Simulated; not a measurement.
Entries from a set of simulations; values are calculated unless marked as measured.

## Relaxing random alloy of the zinc-blende GaAs-InAs line, x = 0.375 (64 atoms)

The cell holds 64 atoms: 20 Ga, 32 As and 12 In. Cell: a = 11.913 Å, b = 11.886 Å, c = 11.897 Å, α = 89.5°, β = 89.6°, γ = 90.5°. It derives from GaAs (zinc-blende GaAs-InAs) and InAs, repeated 2×2×2. zinc-blende GaAs-InAs: 64 atoms, 12 of 32 Ga sites given to In at random, cell and internal coordinates interpolated linearly between the end members (Vegard's rule), displaced by a Gaussian of 0.02 Å. Lattice constants are starting values near those of PBE; then relaxed.

```
method                          : Kohn-Sham DFT, PBE, PAW (set soft_2), plane waves (and 3 further levels or steps)
program                         : unnamed code
settings of one run             : cutoff 420 eV, 1×1×1 k-mesh, Fermi-Dirac occupations, smearing width 0.025 eV, threads 4, repeats 1×1×1, PAW set soft 2
cost                            : 7 runs, 30 min in all on 4 threads of Arm Neoverse V1, shared host (the runs of this entry)
notes                           : One k-point samples the zone, so gaps and level spacings can miss the band edges. 3 levels are partly filled by over 2 % (at Γ alone), and the list of levels jumps by 0.60 eV between +0.98 and +1.58 eV: the Fermi level sits among few, sparse states, as at a band edge, among defect levels or in a metal whose levels bunch into shells on a coarse mesh. The host structure and its lattice constant were typed by rule, without a check against the phase diagram. Only the Γ point is sampled in the main run, in a cell whose shortest periodic width is 12 Å, which is coarse for a cell with partly filled levels.
energy change in the relaxation : -49.11 meV/atom
r.m.s. displacement             : 0.114 Å
largest displacement            : 0.217 Å
free energy per atom            : -4660.0738 eV/atom
density                         : 5.096 g/cm³
pressure                        : 0.000239 GPa
r.m.s. force component          : 0.00724 eV/Å
wall time of the 7 DFT runs     : 30 min
```

Relaxation lowers the energy by 49.1 meV/atom and moves atoms by 0.11 Å r.m.s.; the r.m.s. force component goes from 0.55 to 0.0072 eV/Å. Displacements are taken in the final cell, so they leave out its strain. By the final cutoffs no bond was broken or made. The cell grew by 1.7 % in volume.

[Logs are printed without paths, hosts, clocks, repeated set-up lines and the standing remarks that a program may print on its own settings, such as how far it seeks lower states.]

[Hosts, paths, dates, database ids (printed as entryN), source tags and the programs' standing remarks are cut or masked in the printed files.]
